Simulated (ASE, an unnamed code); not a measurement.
# Relaxing random fluorite-type alloy of CaF2 and CdF2 (96 atoms), part 2 of 2

Wanted: the relaxed structure of random fluorite-type alloy of CaF2 and CdF2 (96 atoms) and its electronic structure.

unnamed code; Kohn-Sham DFT, revPBE, PAW (set soft_2), plane waves.

The cell: 28 Cd, 64 F and 4 Ca. The host structure and its lattice constant were typed by rule, without a check against the phase diagram. Only the Γ point is sampled, in a cell whose shortest periodic width is 11 Å.

So far. Step 3 (Cell and atoms relaxed): The relaxation changed the energy by -118 meV/atom, and atoms moved by 0.16 Å r.m.s., 0.32 Å at most.

**4. Structure statistics after relaxation**

Bonds before and after, by the cutoffs listed below:

```
pair  bonds before  bonds after  mean before (Å)  mean after (Å)  spread before (Å)  spread after (Å)
F-Cd           224          224            2.345           2.406              0.126             0.021
F-Ca            32           32            2.334           2.408              0.149             0.006
```

Density 5.47 g/cm³, 14.30 Å³ an atom.

g(r), total and by pair (bins of 0.2 Å):

```
r (Å)  total   F-F  F-Cd   F-Ca  Cd-Cd  Cd-Ca  Ca-Ca
 2.30   1.73  0.00  4.27   1.14   0.00   0.00   0.00
 2.50   3.50  0.00  7.50  10.50   0.00   0.00   0.00
 2.70   2.96  6.65  0.00   0.00   0.00   0.00   0.00
 2.90   0.00  0.00  0.00   0.00   0.00   0.00   0.00
 3.10   0.00  0.00  0.00   0.00   0.00   0.00   0.00
 3.30   0.00  0.00  0.00   0.00   0.00   0.00   0.00
 3.50   0.00  0.00  0.00   0.00   0.00   0.00   0.00
 3.70   0.00  0.00  0.00   0.00   0.00   0.00   0.00
 3.90   4.37  6.49  0.00   0.00  13.10  14.55   4.43
 4.10   0.07  0.15  0.00   0.00   0.00   0.00   0.00
 4.30   0.00  0.00  0.00   0.00   0.00   0.00   0.00
 4.50   1.75  0.00  4.02   3.26   0.00   0.00   0.00
 4.70   2.60  0.10  5.65   6.40   0.00   0.00   0.00
 4.90   1.25  2.83  0.00   0.00   0.00   0.00   0.00
 5.10   0.00  0.00  0.00   0.00   0.00   0.00   0.00
 5.30   0.00  0.00  0.00   0.00   0.00   0.00   0.00
 5.50   1.10  1.65  0.00   0.00   3.32   3.13   4.39
 5.70   0.00  0.00  0.00   0.00   0.00   0.00   0.00
 5.90   0.00  0.00  0.00   0.00   0.00   0.00   0.00
 6.10   3.40  2.06  5.57   5.60   0.00   0.00   0.00
 6.30   1.44  3.25  0.00   0.00   0.00   0.00   0.00
 6.50   0.00  0.00  0.00   0.00   0.00   0.00   0.00
 6.70   0.96  1.95  0.00   0.00   1.09   0.21   0.00
 6.90   1.98  2.48  0.00   0.00   7.80   8.15  11.70
 7.10   0.54  0.00  1.16   1.49   0.00   0.00   0.00
 7.30   1.79  0.00  4.08   3.76   0.00   0.00   0.00
 7.50   0.00  0.00  0.00   0.00   0.00   0.00   0.00
 7.70   0.00  0.00  0.00   0.00   0.00   0.00   0.00
```

Bonds by pair of elements; cutoffs follow the first minimum of g(r), held within bounds set by covalent radii, and pairs that aren't listed don't count as bonded:

```
pair A-B  cutoff (Å)  bonds  mean length (Å)  spread (Å)  shortest (Å)  B about A  A about B
    F-Cd        2.83    224             2.41       0.021          2.37        3.5          8
    F-Ca        2.83     32             2.41       0.006          2.40        0.5          8
```

How many atoms have how many bonded neighbours:

```
element  mean   4   8
     Ca     8   0   4
     Cd     8   0  28
      F     4  64   0
```

Bond angles, per cent of each kind in bins of 5°:

```
angle (°)  F-Cd-F  Cd-F-Cd  F-Ca-F  Ca-F-Cd
    70–75    42.9      0.0    42.9      0.0
    75–80     0.0      0.0     0.0      0.0
    80–85     0.0      0.0     0.0      0.0
    85–90     0.0      0.0     0.0      0.0
    90–95     0.0      0.0     0.0      0.0
   95–100     0.0      0.0     0.0      0.0
  100–105     0.0      0.0     0.0      0.0
  105–110    30.2     66.9    27.7     65.2
  110–115    12.6     33.1    15.2     34.8
  115–120     0.0      0.0     0.0      0.0
  120–125     0.0      0.0     0.0      0.0
  125–130     0.0      0.0     0.0      0.0
  130–135     0.0      0.0     0.0      0.0
  135–140     0.0      0.0     0.0      0.0
  140–145     0.0      0.0     0.0      0.0
  145–150     0.0      0.0     0.0      0.0
  150–155     0.0      0.0     0.0      0.0
  155–160     0.0      0.0     0.0      0.0
  160–165     0.0      0.0     0.0      0.0
  165–170     0.0      0.0     0.0      0.0
  170–175     0.0      0.0     0.0      0.0
  175–180    14.3      0.0    14.3      0.0
```

Bond angles (no mean is given where the spread exceeds 20°):

```
  angle  count  mean (°)  spread (°)
 F-Cd-F    784         -           -
Cd-F-Cd    290       110         0.7
 F-Ca-F    112         -           -
Ca-F-Cd     92       110         0.8
Ca-F-Ca      2       110           0
```

First main peaks of g(r), for some of the pairs, lie near 2.77 Å (F-F), 2.41 Å (F-Cd), 2.42 Å (F-Ca), 3.93 Å (Cd-Cd) and 3.93 Å (Cd-Ca). By these cutoffs all Ca atoms have 8, all Cd atoms have 8 and all F atoms have 4 bonded neighbours.

**5. Single point at the relaxed geometry**

One more single point at the end of the walk gives the fuller output and checks the residual forces.

Input file input.yaml:

```yaml
crystal:
  lattice:
    - [11.11353, -0.00075, -0.00035]
    - [-0.00075, 11.11331, 0.00154]
    - [-0.00035, 0.00154, 11.11203]
  atoms:
    - { symbol: Cd, position: [0.99919, 0.99899, 0.9994] }
    - { symbol: F, position: [0.1272, 0.12663, 0.12483] }
    - { symbol: F, position: [0.37587, 0.37534, 0.37324] }
    - { symbol: Cd, position: [0.99943, 0.24888, 0.24965] }
    [... 86 atom lines left out ...]
    - { symbol: Cd, position: [0.74997, 0.49866, 0.74983] }
    - { symbol: F, position: [0.87302, 0.62578, 0.875] }
    - { symbol: F, position: [0.6226, 0.8751, 0.62492] }
    - { symbol: Cd, position: [0.74972, 0.749, 0.49975] }
    - { symbol: F, position: [0.87236, 0.87212, 0.62456] }
    - { symbol: F, position: [0.62302, 0.62177, 0.87361] }
kpoints:
  mp_grid: { grid: [1, 1, 1] }
hamiltonian:
  xc: revpbe
scf:
  occupations: { method: fixed }
output:
  forces: true
  stress: true
  populations: true
  dos:
    method: { smearing: { sigma: 0.15 } }
    de: 0.1
    projected: { site_lists: { Ca: [Ca], Cd: [Cd], F: [F] } }
  eigenvalues: true
  write_density: true
  write_potential: true
  volumetric_format: npy
```

Run with:

```
dft run input.yaml --threads 4 --pin off --max-ram 8192MiB --backend cpu --events-out ev --progress --plain --runs-dir out
```

Numbers of over 12 decimals in the logs are rounded to 6 here.

The log of the run:

```text
[...]
Crystal: 96 atoms, lattice volume = 1372.426 Å³
Basis set: ecut = 420 eV, 26865 PW (Γ), exchange–correlation on 150×150×150 points (8 copies of the dense FFT grid, shifted against one another)
Bands: 629, of which v1, the nominal top of the filled ones, is band 524 counted from 1 (523 counted from 0)
Symmetry: 1 space group operations
[...]
k-points: 1
[...]
SCF iter   1: F=—  HF=-290451.314447 eV  |F-HF|=—  |Δ(HF+E_count)|=         —  Δρ=5.31e-3  dr2=3.36e-1  ethr=1.77e-3  ⟨swp⟩=4.0  Hψ=1889  notcnv=0  defer=98
[...]
SCF iter   9: F=-290451.250698 eV  HF=-290451.250698 eV  |F-HF|=3.88e-8  |Δ(HF+E_count)|=   1.61e-6  Δρ=2.87e-6  dr2=9.14e-8  ethr=9.54e-12  ⟨swp⟩=17.0  Hψ=5300  notcnv=0
SCF 1 converged in 9 iterations: F = -290451.250698 eV  dr2 = 9.14e-8
[...]
SCF converged after 9 iterations
Free energy (F): -290451.250698 eV
[...]
Internal energy: -290451.250698 eV  (E = F + TS)
E sigma→0 (E₀):  -290451.250698 eV
Fermi energy:    5.020991 eV
[...]
--- Forces (eV/Å), atoms counted from 1 ---
  atom   1  Cd    -0.00001754    -0.00230005    -0.00060398
  atom   2  F      0.00393592     0.00506891    -0.00123962
  atom   3  F      0.00389828     0.00268432    -0.00225730
  atom   4  Cd     0.00005089    -0.00074508    -0.00083767
  atom   5  F      0.00413850    -0.00296292     0.00276459
  atom   6  F      0.00294072    -0.00398026     0.00061881
  atom   7  Ca    -0.00012654    -0.00111245     0.00029736
  atom   8  F     -0.00532048     0.00096629     0.00222314
  atom   9  F     -0.00384796     0.00406481     0.00230377
  atom  10  Cd    -0.00111285     0.00005869    -0.00005561
  atom  11  F     -0.00276140    -0.00434757    -0.00101126
  atom  12  F     -0.00411513    -0.00198758    -0.00365426
  atom  13  Cd    -0.00043093    -0.00241927     0.00081471
  atom  14  F      0.00367752     0.00326253    -0.00106248
[...]
atom  95  F     -0.00327150    -0.00189976     0.00038899
  atom  96  F     -0.00347079    -0.00304075    -0.00134479
  max |Σ_I F_I| component: 1.78e-5 eV/Å
--- Stress (GPa, compression-positive) ---
        0.009279       0.001923      -0.000776
        0.001923       0.010562      -0.002076
       -0.000776      -0.002076       0.007565
  P = ⅓ Tr σ = 0.0091 GPa (0.091 kbar)
--- Band table (eV) ---
[...]
--- Löwdin populations: 96 sites ---
  site symbol       q [e]
     0     Cd     18.4425
     1      F      7.7283
     2      F      7.7285
[...]
95      F      7.7124
  spilling = 0.004268 (of n_electrons = 1048.000000)
```

Run time: 60 s. Hardware: 4 threads of Intel Xeon Platinum 8375C at 2.90GHz (Ice Lake), shared host; peak memory 2.4 GiB.

Read from the output:

```
free energy                                      : -290451.2507 eV
free energy per atom                             : -3025.5339 eV/atom
SCF cycles                                       : 9
pressure                                         : 0.009135 GPa
r.m.s. force component                           : 0.00245 eV/Å
longest force                                    : 0.00698 eV/Å
Fermi energy                                     : 5.021 eV
gap (highest filled to lowest empty level) : 3.198 eV
spilling of the projection                       : 0.004268
```

Löwdin charges by element (they lack the spilled electrons, 0.047 e an atom on average):

```
element  coordination  atoms  mean charge (e)  spread   least    most
     Ca           all      4             1.74  5.0e-4    1.74    1.74
     Cd           all     28             1.56  3.0e-4    1.56    1.56
      F           all     64           -0.720  0.0088  -0.745  -0.712
```

Density of states as counts of states in windows of 1 eV (from the Fermi level), total and the larger projections:

```
from (eV)  to (eV)  total    F p   Cd d
      -14       -6    0.0    0.0    0.0
       -6       -5   89.1   13.2   75.6
       -5       -4  190.9    9.4  180.6
       -4       -3   13.5    9.7    1.3
       -3       -2   68.8   57.8    3.0
       -2       -1  149.8  138.1    7.6
       -1        0  147.0  135.4   10.7
        0        1    4.9    4.6    0.3
        1        2    0.0    0.0    0.0
        2        3    0.1    0.0    0.0
        3        4    1.9    0.0    0.0
        4        5    3.9    0.6    0.0
```

With fixed occupations the program's Fermi level is the highest filled level; weight inside the gap is the broadening of levels at its edges.

Between -26 and -14 eV lie 152 more states.

The stored curve holds about 816 of the 1048 electrons; the rest, give or take the few that broadening carries across the Fermi level, lie in deeper levels below its range.

The levels nearest the highest filled one (over half full), pooled over k-points and spins:

```
level less the highest filled one (eV)  occupation
                               -0.0338           2
                               -0.0315           2
                               -0.0195           2
                               -0.0123           2
                               -0.0023           2
                                     0           2
                                  3.20           0
                                  4.99           0
                                  5.00           0
                                  5.05           0
                                  5.15           0
                                  5.26           0
```

Electrostatic potential energy in the ac plane at fractional y = 0.498, with atoms of Cd and Ca within 0.2 Å of it. With pseudopotentials it is smooth inside the atoms' cores, unlike the true potential.

Ten even steps from '_' (-23 eV) to '@' (12 eV), each cell a mean:
```
__..==##@@@@@@@@@@@@@@@@##==..__..::**%%@@@@@@@@@@@@@@%%**::..
--==##@@@@@@@@@@@@@@@@@@@@##==----++%%@@@@@@@@@@@@@@@@@@%%**--
%%%%@@@@@@@@@@@@@@@@@@@@@@@@%%%%%%%%@@@@@@@@@@@@@@@@@@@@@@%%%%
@@@@@@@@@@%%##****##%%@@@@@@@@@@@@@@@@@@@@%%##****%%@@@@@@@@@@
@@@@@@@@@@**--::::--**%%@@@@@@@@@@@@@@@@%%++::..::==%%@@@@@@@@
@@@@@@@@%%==..____..==%%@@@@@@@@@@@@@@@@**::______::**@@@@@@@@
@@@@@@@@%%++::____::++%%@@@@@@@@@@@@@@@@##--..__..--##@@@@@@@@
@@@@@@@@@@##++----++##@@@@@@@@@@@@@@@@@@%%**==--==**%%@@@@@@@@
@@@@@@@@@@@@%%%%%%%%@@@@@@@@@@@@@@@@@@@@@@@@%%%%%%@@@@@@@@@@@@
**##%%@@@@@@@@@@@@@@@@@@@@%%##****%%@@@@@@@@@@@@@@@@@@@@@@%%**
::--++%%@@@@@@@@@@@@@@@@%%**::__..==##@@@@@@@@@@@@@@@@@@##==::
__..--##@@@@@@@@@@@@@@@@##--________++%%@@@@@@@@@@@@@@%%++::__
__..==##@@@@@@@@@@@@@@@@##==______..**%%@@@@@@@@@@@@@@%%**::..
--==##@@@@@@@@@@@@@@@@@@%%##==::--**%%@@@@@@@@@@@@@@@@@@%%**--
%%%%@@@@@@@@@@@@@@@@@@@@@@@@%%%%%%%%@@@@@@@@@@@@@@@@@@@@@@%%%%
@@@@@@@@@@@@##****##%%@@@@@@@@@@@@@@@@@@@@%%##**##%%@@@@@@@@@@
@@@@@@@@@@**--::::--**%%@@@@@@@@@@@@@@@@%%++::::::==%%@@@@@@@@
@@@@@@@@%%==..____..==%%@@@@@@@@@@@@@@@@**::______::**@@@@@@@@
@@@@@@@@%%++::____::++%%@@@@@@@@@@@@@@@@##--..__..--##@@@@@@@@
@@@@@@@@@@##++----++##@@@@@@@@@@@@@@@@@@%%**==--==**%%@@@@@@@@
@@@@@@@@@@@@%%%%%%%%@@@@@@@@@@@@@@@@@@@@@@@@%%%%%%@@@@@@@@@@@@
**##%%@@@@@@@@@@@@@@@@@@@@%%##****%%@@@@@@@@@@@@@@@@@@@@@@%%**
::--++%%@@@@@@@@@@@@@@@@%%**--::::==##@@@@@@@@@@@@@@@@@@##==::
__..--##@@@@@@@@@@@@@@@@##--..____::++%%@@@@@@@@@@@@@@%%++::__
```
Columns run along a (11.1 Å; values clipped at the 3rd and 97th percentile), rows up along c (11.1 Å). Atoms in or near the plane, at fractional coordinates: Cd at (0.00, 0.00), Cd at (0.25, 0.25), Cd at (0.00, 0.50), Cd at (0.25, 0.75), Cd at (0.50, 0.00), Cd at (0.75, 0.25), Ca at (0.50, 0.50), Cd at (0.75, 0.75).

Valence density in the ac plane at fractional y = 0.498, with atoms of Cd and Ca within 0.2 Å of it. It is the smooth field of the valence electrons, not physical close to the nuclei.

Values in e/Å³, 13 rows by 16 columns, each cell a mean:
```
 7  1  0  0  0  0  0  5  7  1  0  0  0  0  0  5
 0  0  0  0  0  0  0  0  0  0  0  0  0  0  0  0
 0  0  0  5  7  1  0  0  0  0  0  5  7  1  0  0
 0  0  0  8 11  1  0  0  0  0  0  8 12  1  0  0
 0  0  0  0  0  0  0  0  0  0  0  0  0  0  0  0
 3  0  0  0  0  0  0  1  1  0  0  0  0  0  0  2
14  1  0  0  0  0  0  4  5  1  0  0  0  0  0 10
 1  0  0  0  0  0  0  1  1  0  0  0  0  0  0  1
 0  0  0  1  1  0  0  0  0  0  0  1  1  0  0  0
 0  0  0  9 14  1  0  0  0  0  0  9 14  1  0  0
 0  0  0  2  4  0  0  0  0  0  0  2  4  0  0  0
 0  0  0  0  0  0  0  0  0  0  0  0  0  0  0  0
11  1  0  0  0  0  0  7 11  1  0  0  0  0  0  7
```
Columns run along a (11.1 Å), rows up along c (11.1 Å). Atoms in or near the plane, at fractional coordinates: Cd at (0.00, 0.00), Cd at (0.25, 0.25), Cd at (0.00, 0.50), Cd at (0.25, 0.75), Cd at (0.50, 0.00), Cd at (0.75, 0.25), Ca at (0.50, 0.50), Cd at (0.75, 0.75).

Mean Löwdin charges: Ca +1.74, Cd +1.56, F -0.72 e (they miss 0.43 % of the electrons, so they add up to more than the cell's charge).

Local excerpt of 9 atoms (numbers count through the whole input) about Ca28, one of the 4 Ca atoms; x, y, z are measured from there.

```
atom      x      y      z  distance (Å)  bonds  Löwdin charge (e)
Ca28   0.00   0.00   0.00          0.00      8               1.74
 F78  -1.36  -1.42  -1.39          2.40      4              -0.73
 F75  -1.36   1.42   1.39          2.41      4              -0.73
 F33   1.36   1.42  -1.39          2.41      4              -0.75
 F29   1.42   1.36   1.39          2.41      4              -0.74
 F36   1.37  -1.42   1.38          2.41      4              -0.73
 F26   1.42  -1.36  -1.39          2.41      4              -0.73
 F80  -1.41  -1.36   1.40          2.41      4              -0.73
 F83  -1.42   1.36  -1.39          2.41      4              -0.73
```

The column of bonds counts only the pairs F-Cd within 2.83 Å, F-Ca within 2.83 Å; other neighbours, such as metal atoms beside each other in a compound, aren't counted, and periodic images can show an atom twice.

**6. Results**

| Quantity | Value |
| --- | --- |
| energy change in the relaxation | -117.7 meV/atom |
| r.m.s. displacement | 0.16 Å |
| largest displacement | 0.323 Å |
| free energy per atom | -3025.5339 eV/atom |
| density | 5.473 g/cm³ |
| pressure | 0.009135 GPa |
| r.m.s. force component | 0.00245 eV/Å |
| gap (highest filled to lowest empty level) | 3.198 eV |
| wall time of the 3 DFT runs | 7.3 min |

What this shows: Relaxation lowers the energy by 118 meV/atom and moves atoms by 0.16 Å r.m.s.; the r.m.s. force component goes from 0.89 to 0.0024 eV/Å, the pressure goes from 12 to 0.0091 GPa, and the gap from 2.55 to 3.20 eV. Displacements are taken in the final cell, so they leave out its strain. By the final cutoffs no bond was broken or made. The r.m.s. move is of the size of the random displacements put into the start (0.156 Å r.m.s. in three dimensions). The cell grew by 9.0 % in volume. From the first step to the last the energy fell by 11.296 eV, across changes of basis, and the largest move was 0.32 Å (F36, with 1 other atom within 2 % of it). The F-Ca bonds go from 2.334 Å (spread 0.149) to 2.408 Å (spread 0.006). By these cutoffs all Ca atoms have 8, all Cd atoms have 8 and all F atoms have 4 bonded neighbours. Between filled and empty levels lie 3.20 eV at Γ alone; the mesh holds the band edges only if they fold onto it, so the gap at this level can be narrower or closed, while semilocal functionals tend to narrow gaps against experiment.

[Logs are printed without paths, hosts, clocks, repeated set-up lines and the standing remarks that a program may print on its own settings, such as how far it seeks lower states.]

[Hosts, paths, dates, database ids (printed as entryN), source tags and the programs' standing remarks are cut or masked in the printed files.]
